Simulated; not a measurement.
# Pulling apart: 1-atom Ag bridge, between Ag (111) faces with pyramids, part 7 of 7

When does the contact break, and what does it conduct before?

DFT PBE, plane waves, PAW; relaxation of a junction, electrodes held but for their tips (the session's first sound run).

So far, conductance of the junction (G₀): step 3 (the open system, displacement 0 Å) 0.915; step 9 (displacement 0.9 Å) 0.907; step 11 (displacement 1.2 Å) 0.590; step 13 (displacement 1.5 Å) 0.296; step 15 (displacement 1.9 Å) 0.129.

### Step 18. The open system, displacement 2.4 Å

This step: DFT PBE, plane waves, PAW; transmission of a junction between electrodes.

The transmission is computed for this geometry in the same way.

input.yaml reads:

```yaml
crystal:
  lattice:
    - [8.8034794258, 0.0, 0.0]
    - [4.4017397129, 7.6240368244, 0.0]
    - [0.0, 0.0, 28.9106797033]
  atoms:
    - { symbol: Ag, position: [0.722222222, 0.722222222, 0.0] }
    - { symbol: Ag, position: [0.722222222, 0.055555556, 0.0] }
    - { symbol: Ag, position: [0.722222222, 0.388888889, 0.0] }
    - { symbol: Ag, position: [0.055555556, 0.722222222, 0.0] }
    - { symbol: Ag, position: [0.0555555557, 0.0555555557, 0.0] }
    - { symbol: Ag, position: [0.0555555557, 0.3888888887, 0.0] }
    - { symbol: Ag, position: [0.388888889, 0.722222222, 0.0] }
    - { symbol: Ag, position: [0.3888888887, 0.0555555557, 0.0] }
    - { symbol: Ag, position: [0.388888889, 0.388888889, 0.0] }
    - { symbol: Ag, position: [0.8333333333, 0.8333333333, 0.082876074] }
    - { symbol: Ag, position: [0.833333333, 0.166666667, 0.082876074] }
    - { symbol: Ag, position: [0.833333333, 0.5, 0.082876074] }
    - { symbol: Ag, position: [0.166666667, 0.833333333, 0.082876074] }
    - { symbol: Ag, position: [0.1666666667, 0.1666666667, 0.082876074] }
    - { symbol: Ag, position: [0.166666667, 0.5, 0.082876074] }
    - { symbol: Ag, position: [0.5, 0.833333333, 0.082876074] }
    - { symbol: Ag, position: [0.5, 0.166666667, 0.082876074] }
    - { symbol: Ag, position: [0.5, 0.5, 0.082876074] }
    - { symbol: Ag, position: [0.944444444, 0.944444444, 0.165752146] }
    - { symbol: Ag, position: [0.944444444, 0.277777778, 0.165752146] }
    - { symbol: Ag, position: [0.944444444, 0.611111112, 0.165752146] }
    - { symbol: Ag, position: [0.277777778, 0.944444444, 0.165752146] }
    - { symbol: Ag, position: [0.277777778, 0.277777778, 0.165752146] }
    - { symbol: Ag, position: [0.277777778, 0.611111111, 0.165752146] }
    - { symbol: Ag, position: [0.611111112, 0.944444444, 0.165752146] }
    - { symbol: Ag, position: [0.611111111, 0.277777778, 0.165752146] }
    - { symbol: Ag, position: [0.611111111, 0.611111111, 0.165752146] }
    - { symbol: Ag, position: [0.3900672804, 0.3900672804, 0.2437763058] }
    - { symbol: Ag, position: [0.7198654391, 0.3900672804, 0.2437763058] }
    - { symbol: Ag, position: [0.3900672804, 0.7198654391, 0.2437763058] }
    - { symbol: Ag, position: [0.5, 0.5, 0.3209697653] }
    - { symbol: Ag, position: [0.5, 0.5, 0.4115863052] }
    - { symbol: Ag, position: [0.5, 0.5, 0.5967523817] }
    - { symbol: Ag, position: [0.6097611053, 0.6097611053, 0.6730777762] }
    - { symbol: Ag, position: [0.2804777894, 0.6097611053, 0.6730777762] }
    - { symbol: Ag, position: [0.6097611053, 0.2804777894, 0.6730777762] }
    - { symbol: Ag, position: [0.388888889, 0.388888889, 0.751371778] }
    - { symbol: Ag, position: [0.388888889, 0.722222222, 0.751371778] }
    - { symbol: Ag, position: [0.3888888887, 0.0555555557, 0.751371778] }
    - { symbol: Ag, position: [0.722222222, 0.388888889, 0.751371778] }
    - { symbol: Ag, position: [0.722222222, 0.722222222, 0.751371778] }
    - { symbol: Ag, position: [0.722222222, 0.055555556, 0.751371778] }
    - { symbol: Ag, position: [0.0555555557, 0.3888888887, 0.751371778] }
    - { symbol: Ag, position: [0.055555556, 0.722222222, 0.751371778] }
    - { symbol: Ag, position: [0.0555555557, 0.0555555557, 0.751371778] }
    - { symbol: Ag, position: [0.5, 0.5, 0.834247854] }
    - { symbol: Ag, position: [0.5, 0.833333333, 0.834247854] }
    - { symbol: Ag, position: [0.5, 0.166666667, 0.834247854] }
    - { symbol: Ag, position: [0.833333333, 0.5, 0.834247854] }
    - { symbol: Ag, position: [0.8333333333, 0.8333333333, 0.834247854] }
    - { symbol: Ag, position: [0.833333333, 0.166666667, 0.834247854] }
    - { symbol: Ag, position: [0.166666667, 0.5, 0.834247854] }
    - { symbol: Ag, position: [0.166666667, 0.833333333, 0.834247854] }
    - { symbol: Ag, position: [0.1666666667, 0.1666666667, 0.834247854] }
    - { symbol: Ag, position: [0.611111111, 0.611111111, 0.917123926] }
    - { symbol: Ag, position: [0.611111112, 0.944444444, 0.917123926] }
    - { symbol: Ag, position: [0.611111111, 0.277777778, 0.917123926] }
    - { symbol: Ag, position: [0.944444444, 0.611111112, 0.917123926] }
    - { symbol: Ag, position: [0.944444444, 0.944444444, 0.917123926] }
    - { symbol: Ag, position: [0.944444444, 0.277777778, 0.917123926] }
    - { symbol: Ag, position: [0.277777778, 0.611111111, 0.917123926] }
    - { symbol: Ag, position: [0.277777778, 0.944444444, 0.917123926] }
    - { symbol: Ag, position: [0.277777778, 0.277777778, 0.917123926] }
kpoints:
  mp_grid: { grid: [4, 4, 1] }
scf:
  occupations: { method: fermi_dirac, width: 0.1 }
hamiltonian:
  xc: pbe
output:
  transmission:
    leads: [[54, 0]]
    e_range: [-0.42, 0.42]
    de: 0.035
    kmesh: [4, 4]
  write_potential: true
  write_density: true
  volumetric_format: npy
```

Launch:

```
> dft run input.yaml --threads 16 --pin off --max-ram 61440MiB --backend cuda --events-out ev --progress --plain --runs-dir out --max-vram 78GiB
```

Numbers of over 12 decimals in the logs are rounded to 6 here.

The program printed:

```text
[...]
Crystal: 63 atoms, lattice volume = 1940.428 Å³
Basis set: ecut = 420 eV, 37939 PW (Γ)
Bands: 719, of which v1, the nominal top of the filled ones, is band 599 counted from 1 (598 counted from 0)
Symmetry: 6 space group operations
[...]
k-points: 4 of 16 (time reversal used)
[...]
transmission: 144 of 144 steps passed
[...]
SCF converged after 9 iterations
[...]
--- Transmission ---
  basis      : 583 plane waves across, 36 finite elements along
  points     : 4, standing for a mesh of 4 x 4
  on the GPU : 4 of these points
[...]
filled         : 12.1 meV over the level at which it is neutral
    channels       : 7.687500e0 a spin
[...]
junction   : crystal 0 to crystal 0, -0.50 to 26.01 Å
    transmission   : 4.714847e-2 a spin
[...]
resistance     : 1.8234e-1 Ω µm² beyond half of each lead's own
```

Elapsed: 47 s, on 1 × NVIDIA GB200 with 16 threads of Arm Neoverse V2, shared host; peak memory 6.3 GiB.

Transmission, one spin against energy, zero at the Fermi level:

| energy (eV) | transmission, one spin |
| --- | --- |
| -0.420 | 0.0370 |
| -0.385 | 0.0384 |
| -0.350 | 0.0390 |
| -0.315 | 0.0403 |
| -0.245 | 0.0424 |
| -0.210 | 0.0414 |
| -0.175 | 0.0420 |
| -0.140 | 0.0428 |
| -0.105 | 0.0438 |
| -0.070 | 0.0448 |
| -0.035 | 0.0459 |
| 0.000 | 0.0471 |
| 0.035 | 0.0485 |
| 0.070 | 0.0499 |
| 0.105 | 0.0515 |
| 0.140 | 0.0533 |
| 0.175 | 0.0539 |
| 0.210 | 0.0562 |
| 0.245 | 0.0538 |
| 0.315 | 0.0522 |
| 0.350 | 0.0586 |
| 0.385 | 0.0652 |
| 0.420 | 0.0697 |

The conductance is 0.0472 G₀. The conductance is 0.37 times that of the last run that gave one. The lead's Hamiltonian steps by 26.6 meV, which the program calls too much for a lead. The largest term of the program's error estimate is 88 %, from band edges of the leads and from resonances.

### Step 19. Side by side

Times are for 1 × NVIDIA GB200 with 16 threads of Arm Neoverse V2, shared host. The series side by side:

| no. | displacement (Å) | conductance at 300 K (G₀) | time | memory (GiB) |
| --- | --- | --- | --- | --- |
| 1 | 0 | 0.9150 | 1.7 min | 9.7 |
| 2 | 0.3 | 0.9132 | 2 min | 9.7 |
| 3 | 0.6 | 0.9109 | 2.1 min | 9.7 |
| 4 | 0.9 | 0.9075 | 2 min | 9.5 |
| 5 | 1.2 | 0.5901 | 2 min | 9.2 |
| 6 | 1.5 | 0.2955 | 46 s | 6.5 |
| 7 | 1.9 | 0.1290 | 44 s | 6.3 |
| 8 | 2.4 | 0.04722 | 47 s | 6.3 |

The runs together. Transmission against energy, zero at the Fermi level:

| energy (eV) | 0 | 0.3 | 0.9 | 1.2 | 1.9 | 2.4 |
| --- | --- | --- | --- | --- | --- | --- |
| -0.420 | 0.985 | 0.988 | 0.992 | 0.590 | 0.108 | 0.0370 |
| -0.385 | 0.980 | 0.983 | 0.989 | 0.598 | 0.112 | 0.0384 |
| -0.350 | 0.973 | 0.973 | 0.986 | 0.596 | 0.113 | 0.0390 |
| -0.280 | 0.959 | 0.961 | 0.966 | 0.600 | 0.117 | 0.0405 |
| -0.245 | 0.964 | 0.970 | 0.977 | 0.611 | 0.120 | 0.0424 |
| -0.210 | 0.921 | 0.921 | 0.921 | 0.581 | 0.117 | 0.0414 |
| -0.175 | 0.914 | 0.914 | 0.914 | 0.579 | 0.118 | 0.0420 |
| -0.140 | 0.913 | 0.912 | 0.911 | 0.580 | 0.119 | 0.0428 |
| -0.070 | 0.914 | 0.913 | 0.909 | 0.584 | 0.124 | 0.0448 |
| -0.035 | 0.915 | 0.913 | 0.909 | 0.587 | 0.126 | 0.0459 |
| 0.000 | 0.916 | 0.914 | 0.908 | 0.591 | 0.129 | 0.0471 |
| 0.035 | 0.917 | 0.914 | 0.908 | 0.594 | 0.132 | 0.0485 |
| 0.070 | 0.917 | 0.914 | 0.907 | 0.598 | 0.135 | 0.0499 |
| 0.140 | 0.912 | 0.909 | 0.904 | 0.610 | 0.142 | 0.0533 |
| 0.175 | 0.905 | 0.902 | 0.9 | 0.618 | 0.145 | 0.0539 |
| 0.210 | 0.885 | 0.883 | 0.884 | 0.611 | 0.148 | 0.0562 |
| 0.245 | 0.831 | 0.827 | 0.824 | 0.571 | 0.141 | 0.0538 |
| 0.280 | 0.699 | 0.700 | 0.696 | 0.477 | 0.122 | 0.0471 |
| 0.350 | 0.785 | 0.789 | 0.799 | 0.575 | 0.150 | 0.0586 |
| 0.385 | 0.838 | 0.848 | 0.875 | 0.63 | 0.166 | 0.0652 |
| 0.420 | 0.891 | 0.905 | 0.930 | 0.658 | 0.176 | 0.0697 |

### Step 20. What came out

| Quantity | Value |
| --- | --- |
| conductance at 0 Å | 0.915 G₀ |
| conductance at 0.3 Å | 0.913 G₀ |
| conductance at 0.6 Å | 0.911 G₀ |
| conductance at 0.9 Å | 0.907 G₀ |
| conductance at 1.2 Å | 0.590 G₀ |
| conductance at 1.5 Å | 0.296 G₀ |
| conductance at 1.9 Å | 0.129 G₀ |
| conductance at 2.4 Å | 0.0472 G₀ |
| largest mean force between two steps, from the relaxed energies | 0.95 nN |

What this shows: Along the trace the conductance goes from 0.915 G₀ to 0.0472 G₀. The mean force, from the relaxations' energies at zero smearing, peaks at 0.95 nN between 0.6 and 0.9 Å and falls to 0.05 nN by the last step, so the contact gives way after its peak and the current then tunnels. From the first step to the last, the distance that grows most is that between a tip atom and the bridge, from 2.71 to 5.35 Å. Only 9 atoms are free. On the relaxations' thin mesh such forces are good to some tenths of a nN. Each step is relaxed from the one before without thermal motion; a real trace also samples thermal rearrangements. Transport is coherent and elastic here: the atoms are frozen, so scattering by vibrations plays no part. In 8 runs the program finds the step of the lead's Hamiltonian too large, so longer leads may change the transmission. One term of the program's error estimate for a conductance, of a junction or of the perfect wire, reaches 88 % in this session. A cell with an odd number of electrons ran without spin; a level of the scatterer near the Fermi level could split if spin were allowed.

[Logs are printed without paths, hosts, clocks, repeated set-up lines and the standing remarks that a program may print on its own settings, such as how far it seeks lower states.]

[Hosts, paths, dates, database ids (printed as entryN), source tags and the programs' standing remarks are cut or masked in the printed files.]
